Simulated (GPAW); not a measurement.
**Work function of 1T-NiSe2 monolayer at several levels**

How far do functional and basis move the work function of 1T-NiSe2 monolayer?

Main program and level: GPAW 26.7.0; GPAW, PAW setups; layer in a repeated cell with vacuum, relaxation of atoms and in-plane cell, in the first sound run; inputs show where later runs differ.

**1. Starting point**

The cell holds 3 atoms: 2 Se and 1 Ni. Its edges and angles: a = 3.550 Å, b = 3.550 Å, c = 20.241 Å, α = 90.0°, β = 90.0°, γ = 120.0°. Vacuum lies along c.

**2. Relaxing the atoms**

The atoms are relaxed first, since the surface dipole, and with it the work function, follows the positions of the outer layers.

run.py

```python
import json
import numpy as np
from ase import Atoms
from ase.filters import FrechetCellFilter
from ase.optimize import BFGS
from gpaw import GPAW, PW

slab = Atoms(
    ['Se', 'Ni', 'Se'],
    positions=[
        [1.77500, 1.02480, 9.00000],
        [0.00000, 0.00000, 10.12074],
        [-0.00000, 2.04959, 11.24148]],
    cell=[[3.55, 0.0, 0.0], [-1.775, 3.07439, 0.0], [0.0, 0.0, 20.2415]],
    pbc=[True, True, True])

slab.calc = GPAW(mode=PW(600), xc='PBE', kpts={'size': (9, 9, 1), 'gamma': True},
                 occupations={'name': 'fermi-dirac', 'width': 0.05}, nbands='160%',
                 convergence={'density': 1e-05}, maxiter=200,
                 symmetry={'tolerance': 1e-3}, txt='slab.txt')
result = {}
# The in-plane cell is free; stress needs a cell that repeats along all three vectors
path = []
opt = BFGS(FrechetCellFilter(slab, mask=[1, 1, 0, 0, 0, 1]), maxstep=0.2)
opt.attach(lambda: path.append((slab.get_potential_energy(), slab.positions.tolist(), slab.get_forces().tolist())))
result['relaxed'] = bool(opt.run(fmax=0.02, steps=45))
result['path'] = path
result['cell'] = slab.cell.tolist()
print('in-plane lattice', slab.cell.cellpar().round(4)[[0, 1, 5]])
energy = slab.get_potential_energy()
fermi = slab.calc.get_fermi_level()
v = slab.calc.get_electrostatic_potential().mean((0, 1)) - fermi
n = slab.calc.get_pseudo_density().mean((0, 1))
L = slab.cell[2, 2]
z = np.arange(len(v)) * L / len(v)
low, high = slab.positions[:, 2].min(), slab.positions[:, 2].max()
below, above = np.interp([low - 6.8, high + 6.8], z, v)
slopes = [np.interp(x, z, np.gradient(v, z)) for x in (low - 6.8, high + 6.8)]
eps = np.array([[slab.calc.get_eigenvalues(k, s) for k in range(len(slab.calc.get_ibz_k_points()))]
                for s in range(slab.calc.get_number_of_spins())]) - fermi
top, bottom = eps[eps < 0].max(), eps[eps > 0].min()
dipole = slab.get_dipole_moment()[2]
print(f'energy {energy:.4f} eV, Fermi level {fermi:.4f} eV, dipole {dipole:.5f} e A')
print(f'potential 6.8 A off the faces, from the Fermi level: lower {below:.4f} eV, upper {above:.4f} eV')
print(f'slope of the potential there: lower {slopes[0]:.5f}, upper {slopes[1]:.5f} eV/A')
print(f'nearest levels on the mesh: {top:.4f} and {bottom:.4f} eV')
print('magnetic moment', round(slab.get_magnetic_moment(), 3))
result.update(energy=energy, fermi=fermi, dipole=dipole, below=below, above=above, slopes=slopes, edges=[top, bottom],
              z=z.tolist(), v=v.tolist(), n=n.tolist(), positions=slab.positions.tolist(),
              forces=slab.get_forces(apply_constraint=False).tolist(), moments=slab.get_magnetic_moments().tolist())
json.dump(result, open('result.json', 'w'))
```

Command:

```console
$ OMP_NUM_THREADS=1 OPENBLAS_NUM_THREADS=1 python run.py
```

Log:

```text
Step          Energy          fmax
BFGS:    0      -14.833905        1.424499
BFGS:    1      -14.899055        1.077530
BFGS:    2      -14.981337        0.244179
BFGS:    3      -14.985184        0.236377
BFGS:    4      -14.989415        0.264440
BFGS:    5      -14.995038        0.224918
BFGS:    6      -14.999152        0.112060
BFGS:    7      -15.000355        0.034967
BFGS:    8      -15.000469        0.005305
in-plane lattice [  3.5395   3.5395 120.    ]
energy -14.9986 eV, Fermi level -1.9108 eV, dipole -0.00003 e A
potential 6.8 A off the faces, from the Fermi level: lower 4.9722 eV, upper 4.9729 eV
slope of the potential there: lower -0.00015, upper -0.00016 eV/A
nearest levels on the mesh: -0.0671 and 0.1391 eV
magnetic moment 0.0
```

Wall time 5.1 min (1 thread of Arm Neoverse V2, shared host); peak memory 0.44 GiB.

This run has no spin polarisation, although Ni can carry a moment.

This step gave:

```yaml
dipole_along_the_normal: -3.24e-5 e·Å
levels_nearest_the_fermi_level_on_the_mesh: -0.06706, 0.1391 eV from the Fermi level
```

Electrostatic potential energy of an electron (without an applied field's), less the Fermi level, planar mean against z:

z (Å), electrostatic potential energy of an electron (without an applied field's), less the Fermi level, planar mean (eV) and a bar from the least value:
```
      0.0        5.0 ##############################
      0.5        5.0 ##############################
      1.0        5.0 ##############################
      1.5        5.0 ##############################
      2.0        5.0 ##############################
      2.5        5.0 ##############################
      3.0        5.0 ##############################
      3.5        5.0 ##############################
      4.0        5.0 ##############################
      4.5        5.0 ##############################
      5.0        5.0 ##############################
      5.5        5.0 ##############################
      6.0        5.0 ##############################
      6.5        4.9 ##############################
      7.0        4.8 ##############################
      7.5        4.1 #############################
      8.0        1.3 #########################
      8.5       -8.8 ###########
      9.0      -16.7 
      9.5       -6.8 ##############
     10.0       -8.8 ###########
     10.5       -6.9 #############
     11.0      -10.9 ########
     11.5      -16.0 #
     12.0       -2.2 ####################
     12.5        3.3 ############################
     13.0        4.6 #############################
     13.5        4.9 ##############################
     14.0        4.9 ##############################
     14.5        5.0 ##############################
     15.0        5.0 ##############################
     15.5        5.0 ##############################
     16.0        5.0 ##############################
     16.5        5.0 ##############################
     17.0        5.0 ##############################
     17.5        5.0 ##############################
     18.0        5.0 ##############################
     18.5        5.0 ##############################
     19.0        5.0 ##############################
     19.5        5.0 ##############################
     20.0        5.0 ##############################
```

The pseudo valence density, planar mean by z:

z (Å), pseudo valence density, planar mean (e/Å³) and a bar:
```
      5.5       0.00 
      6.0       0.00 
      6.5       0.00 
      7.0       0.01 
      7.5       0.04 #
      8.0       0.16 ###
      8.5       0.33 #####
      9.0       0.27 #####
      9.5       0.55 #########
     10.0       1.78 ##############################
     10.5       0.97 ################
     11.0       0.43 #######
     11.5       0.24 ####
     12.0       0.26 ####
     12.5       0.08 #
     13.0       0.02 
     13.5       0.00 
     14.0       0.00 
     14.5       0.00 
     15.0       0.00
```

The relaxation lowered the energy of the cell by 0.166 eV (energies extrapolated to zero smearing; the optimiser's log prints free energies). The largest force left on a free atom is 0.0053 eV/Å.

**3. The slab's potential**

With the geometry fixed, the planar mean of the potential gives the vacuum level on each side.

This step: GPAW, PAW setups; slab in vacuum (GPAW 26.7.0).

The cell differs from the one that the last finished run ended in (c 20.241 → 20.495 Å).

run.py, as its differences from that of step 2:

```diff
@@ -3,4 +3,2 @@
 from ase import Atoms
-from ase.filters import FrechetCellFilter
-from ase.optimize import BFGS
 from gpaw import GPAW, PW
@@ -10,21 +8,14 @@
     positions=[
-        [1.77500, 1.02480, 9.00000],
-        [0.00000, 0.00000, 10.12074],
-        [-0.00000, 2.04959, 11.24148]],
-    cell=[[3.55, 0.0, 0.0], [-1.775, 3.07439, 0.0], [0.0, 0.0, 20.2415]],
-    pbc=[True, True, True])
+        [1.76973, 1.02176, 9.00000],
+        [-0.00000, -0.00000, 10.24768],
+        [0.00000, 2.04351, 11.49535]],
+    cell=[[3.53947, 0.0, 0.0], [-1.76973, 3.06527, 0.0], [0.0, 0.0, 20.4954]],
+    pbc=[True, True, False])
 
-slab.calc = GPAW(mode=PW(600), xc='PBE', kpts={'size': (9, 9, 1), 'gamma': True},
+slab.calc = GPAW(mode=PW(400), xc='PBE', kpts={'size': (9, 9, 1), 'gamma': True},
                  occupations={'name': 'fermi-dirac', 'width': 0.05}, nbands='160%',
                  convergence={'density': 1e-05}, maxiter=200,
+                 poissonsolver={'dipolelayer': 'xy'},
                  symmetry={'tolerance': 1e-3}, txt='slab.txt')
 result = {}
-# The in-plane cell is free; stress needs a cell that repeats along all three vectors
-path = []
-opt = BFGS(FrechetCellFilter(slab, mask=[1, 1, 0, 0, 0, 1]), maxstep=0.2)
-opt.attach(lambda: path.append((slab.get_potential_energy(), slab.positions.tolist(), slab.get_forces().tolist())))
-result['relaxed'] = bool(opt.run(fmax=0.02, steps=45))
-result['path'] = path
-result['cell'] = slab.cell.tolist()
-print('in-plane lattice', slab.cell.cellpar().round(4)[[0, 1, 5]])
 energy = slab.get_potential_energy()
```

Log:

```text
energy -14.9414 eV, Fermi level -1.9488 eV, dipole -0.00024 e A
potential 6.8 A off the faces, from the Fermi level: lower 4.9696 eV, upper 4.9771 eV
slope of the potential there: lower -0.00003, upper 0.00003 eV/A
nearest levels on the mesh: -0.0685 and 0.1403 eV
magnetic moment 0.0
```

The job ended after 25 s (1 thread; peak memory 0.2 GiB).

Numbers from this step:

| Item | Value |
| --- | --- |
| dipole along the normal | -2.44e-4 e·Å |
| levels nearest the Fermi level on the mesh | -0.06850, 0.1403 eV from the Fermi level |
| upper work function | 4.977 eV |
| lower work function | 4.970 eV |

Electrostatic potential energy of an electron (without an applied field's), less the Fermi level, planar mean against z:

z (Å), electrostatic potential energy of an electron (without an applied field's), less the Fermi level, planar mean (eV) and a bar from the least value:
```
      0.0        5.0 ##############################
      0.5        5.0 ##############################
      1.0        5.0 ##############################
      1.5        5.0 ##############################
      2.0        5.0 ##############################
      2.5        5.0 ##############################
      3.0        5.0 ##############################
      3.5        5.0 ##############################
      4.0        5.0 ##############################
      4.5        5.0 ##############################
      5.0        5.0 ##############################
      5.5        5.0 ##############################
      6.0        5.0 ##############################
      6.5        4.9 ##############################
      7.0        4.8 ##############################
      7.5        4.4 #############################
      8.0        2.5 ###########################
      8.5       -5.2 #################
      9.0      -17.6 
      9.5       -8.2 #############
     10.0       -8.0 #############
     10.5       -7.9 #############
     11.0       -8.3 ############
     11.5      -17.6 
     12.0       -5.1 #################
     12.5        2.5 ###########################
     13.0        4.4 #############################
     13.5        4.8 ##############################
     14.0        4.9 ##############################
     14.5        5.0 ##############################
     15.0        5.0 ##############################
     15.5        5.0 ##############################
     16.0        5.0 ##############################
     16.5        5.0 ##############################
     17.0        5.0 ##############################
     17.5        5.0 ##############################
     18.0        5.0 ##############################
     18.5        5.0 ##############################
     19.0        5.0 ##############################
     19.5        5.0 ##############################
     20.0        5.0 ##############################
```

The pseudo valence density, planar mean by z:

| z (Å) | pseudo valence density, planar mean (e/Å³) |
| --- | --- |
| 5.5 | 1.0e-4 |
| 6.0 | 3.9e-4 |
| 6.5 | 0.00158 |
| 7.0 | 0.00649 |
| 7.5 | 0.0281 |
| 8.0 | 0.117 |
| 8.5 | 0.314 |
| 9.0 | 0.218 |
| 9.5 | 0.482 |
| 10.0 | 1.42 |
| 10.5 | 1.40 |
| 11.0 | 0.480 |
| 11.5 | 0.215 |
| 12.0 | 0.312 |
| 12.5 | 0.115 |
| 13.0 | 0.0276 |
| 13.5 | 0.00642 |
| 14.0 | 0.00156 |
| 14.5 | 3.8e-4 |
| 15.0 | 1.0e-4 |

The potential is flat to 3.5e-5 eV/Å where it is read, so the vacuum is wide enough.

**4. Self-consistent run: xc = "LDA"**

The same geometry under LDA, to see how far the functional moves the levels against the vacuum.

run.py, as its differences from that of step 3:

```diff
@@ -14,3 +14,3 @@
 
-slab.calc = GPAW(mode=PW(400), xc='PBE', kpts={'size': (9, 9, 1), 'gamma': True},
+slab.calc = GPAW(mode=PW(400), xc='LDA', kpts={'size': (9, 9, 1), 'gamma': True},
                  occupations={'name': 'fermi-dirac', 'width': 0.05}, nbands='160%',
```

Log:

```text
energy -17.2466 eV, Fermi level -2.2325 eV, dipole -0.00024 e A
potential 6.8 A off the faces, from the Fermi level: lower 5.2360 eV, upper 5.2435 eV
slope of the potential there: lower -0.00004, upper 0.00004 eV/A
nearest levels on the mesh: -0.0403 and 0.1154 eV
magnetic moment 0.0
```

It took 25 s on 1 thread; peak memory 0.19 GiB.

This step gave:

| Quantity | Value |
| --- | --- |
| dipole along the normal | -2.42e-4 e·Å |
| levels nearest the Fermi level on the mesh | -0.04033, 0.1154 eV from the Fermi level |
| upper work function | 5.244 eV |
| lower work function | 5.236 eV |

The electrostatic potential energy of an electron (without an applied field's), less the Fermi level, planar mean by z:

| z (Å) | electrostatic potential energy of an electron (without an applied field's), less the Fermi level, planar mean (eV) |
| --- | --- |
| 0.0 | 5.24 |
| 0.5 | 5.24 |
| 1.0 | 5.24 |
| 1.5 | 5.24 |
| 2.0 | 5.24 |
| 2.5 | 5.24 |
| 3.0 | 5.24 |
| 3.5 | 5.24 |
| 4.0 | 5.24 |
| 4.5 | 5.24 |
| 5.0 | 5.24 |
| 5.5 | 5.23 |
| 6.0 | 5.23 |
| 6.5 | 5.20 |
| 7.0 | 5.09 |
| 7.5 | 4.64 |
| 8.0 | 2.72 |
| 8.5 | -4.88 |
| 9.0 | -17.3 |
| 9.5 | -7.78 |
| 10.0 | -7.57 |
| 10.5 | -7.53 |
| 11.0 | -7.87 |
| 11.5 | -17.3 |
| 12.0 | -4.75 |
| 12.5 | 2.76 |
| 13.0 | 4.66 |
| 13.5 | 5.10 |
| 14.0 | 5.21 |
| 14.5 | 5.23 |
| 15.0 | 5.24 |
| 15.5 | 5.24 |
| 16.0 | 5.24 |
| 16.5 | 5.24 |
| 17.0 | 5.24 |
| 17.5 | 5.24 |
| 18.0 | 5.24 |
| 18.5 | 5.24 |
| 19.0 | 5.24 |
| 19.5 | 5.24 |
| 20.0 | 5.24 |

The pseudo valence density, planar mean oscillates, so the rows of the table below give means over windows of 1 Å about each position, cut where the curve ends. Its maxima inside the range that stand out by 2 % of the span (Å: e/Å³): 8.5: 0.330, 10.2: 2.01, 12.0: 0.330. Its minima: 9.0: 0.199, 11.5: 0.199.

Pseudo valence density, planar mean against z; means over each step:

| z (Å) | pseudo valence density, planar mean (e/Å³) |
| --- | --- |
| 5 | 3.3e-5 |
| 6 | 5.4e-4 |
| 7 | 0.00939 |
| 8 | 0.138 |
| 9 | 0.320 |
| 10 | 1.25 |
| 11 | 0.579 |
| 12 | 0.246 |
| 13 | 0.0398 |
| 14 | 0.00218 |
| 15 | 1.3e-4 |

Force by atom:

| atom | x (eV/Å) | y (eV/Å) | z (eV/Å) | size |
| --- | --- | --- | --- | --- |
| Se1 | 0.000 | 0.000 | 0.744 | 0.744 |
| Ni2 | 0.000 | 0.000 | 0.000 | 0.000 |
| Se3 | 0.000 | 0.000 | -0.744 | 0.744 |

The upper face's work function is 5.244 eV, against 4.977 eV in the first plane-wave PBE run at this geometry.

**5. Self-consistent run: xc = "RPBE"**

The same geometry under RPBE, to see how far the functional moves the levels against the vacuum.

run.py, as its differences from that of step 4:

```diff
@@ -14,3 +14,3 @@
 
-slab.calc = GPAW(mode=PW(400), xc='LDA', kpts={'size': (9, 9, 1), 'gamma': True},
+slab.calc = GPAW(mode=PW(400), xc='RPBE', kpts={'size': (9, 9, 1), 'gamma': True},
                  occupations={'name': 'fermi-dirac', 'width': 0.05}, nbands='160%',
```

Log:

```text
energy -13.8272 eV, Fermi level -1.8450 eV, dipole -0.00024 e A
potential 6.8 A off the faces, from the Fermi level: lower 4.8682 eV, upper 4.8757 eV
slope of the potential there: lower -0.00003, upper 0.00003 eV/A
nearest levels on the mesh: -0.0826 and 0.1531 eV
magnetic moment 0.0
```

Run time: 26 s. Hardware: 1 thread; peak memory 0.2 GiB.

Numbers from this step:

* dipole along the normal: -2.44e-4 e·Å
* levels nearest the Fermi level on the mesh: -0.08258, 0.1531 eV from the Fermi level
* upper work function: 4.876 eV
* lower work function: 4.868 eV

The electrostatic potential energy of an electron (without an applied field's), less the Fermi level, planar mean by z:

| z (Å) | electrostatic potential energy of an electron (without an applied field's), less the Fermi level, planar mean (eV) |
| --- | --- |
| 0 | 4.87 |
| 1 | 4.87 |
| 2 | 4.87 |
| 3 | 4.87 |
| 4 | 4.87 |
| 5 | 4.87 |
| 6 | 4.86 |
| 7 | 4.72 |
| 8 | 2.35 |
| 9 | -17.7 |
| 10 | -8.06 |
| 11 | -8.37 |
| 12 | -5.16 |
| 13 | 4.28 |
| 14 | 4.84 |
| 15 | 4.87 |
| 16 | 4.88 |
| 17 | 4.88 |
| 18 | 4.88 |
| 19 | 4.88 |
| 20 | 4.88 |

The upper face's work function is 4.876 eV, against 4.977 eV in the first plane-wave PBE run at this geometry.

**6. OptPBE vdW: xc = "optPBE-vdW"**

The same geometry under optPBE-vdW, to see how far the functional moves the levels against the vacuum (the van der Waals functionals take revPBE setups).

run.py, as its differences from that of step 5:

```diff
@@ -14,3 +14,3 @@
 
-slab.calc = GPAW(mode=PW(400), xc='RPBE', kpts={'size': (9, 9, 1), 'gamma': True},
+slab.calc = GPAW(mode=PW(400), xc='optPBE-vdW', kpts={'size': (9, 9, 1), 'gamma': True},
                  occupations={'name': 'fermi-dirac', 'width': 0.05}, nbands='160%',
```

Log:

```text
energy -48.6172 eV, Fermi level -2.1448 eV, dipole -0.00024 e A
potential 6.8 A off the faces, from the Fermi level: lower 5.2185 eV, upper 5.2260 eV
slope of the potential there: lower -0.00004, upper 0.00004 eV/A
nearest levels on the mesh: -0.0554 and 0.1258 eV
magnetic moment 0.0
```

It took 34 s on 1 thread; peak memory 0.35 GiB.

This step gave:

```yaml
dipole_along_the_normal: -2.43e-4 e·Å
levels_nearest_the_fermi_level_on_the_mesh: -0.05541, 0.1258 eV from the Fermi level
upper_work_function: 5.226 eV
lower_work_function: 5.219 eV
```

The upper face's work function is 5.226 eV, against 4.977 eV in the first plane-wave PBE run at this geometry.

**7. Self-consistent run: xc = "vdW-DF2"**

The same geometry under vdW-DF2, to see how far the functional moves the levels against the vacuum (the van der Waals functionals take revPBE setups).

run.py, as its differences from that of step 6:

```diff
@@ -14,3 +14,3 @@
 
-slab.calc = GPAW(mode=PW(400), xc='optPBE-vdW', kpts={'size': (9, 9, 1), 'gamma': True},
+slab.calc = GPAW(mode=PW(400), xc='vdW-DF2', kpts={'size': (9, 9, 1), 'gamma': True},
                  occupations={'name': 'fermi-dirac', 'width': 0.05}, nbands='160%',
```

Log:

```text
energy -200.7764 eV, Fermi level -2.2529 eV, dipole -0.00024 e A
potential 6.8 A off the faces, from the Fermi level: lower 5.3860 eV, upper 5.3935 eV
slope of the potential there: lower -0.00009, upper 0.00009 eV/A
nearest levels on the mesh: -0.0490 and 0.1172 eV
magnetic moment 0.0
```

Elapsed: 30 s, on 1 thread; peak memory 0.35 GiB.

Numbers from this step:

```
dipole along the normal                    : -2.44e-4 e·Å
levels nearest the Fermi level on the mesh : -0.04904, 0.1172 eV from the Fermi level
upper work function                        : 5.393 eV
lower work function                        : 5.386 eV
```

The upper face's work function is 5.393 eV, against 4.977 eV in the first plane-wave PBE run at this geometry.

(Continued in part 2 of 2.)

[Logs are printed without paths, hosts, clocks, repeated set-up lines and the standing remarks that a program may print on its own settings, such as how far it seeks lower states.]

[Hosts, paths, dates, database ids (printed as entryN), source tags and the programs' standing remarks are cut or masked in the printed files.]
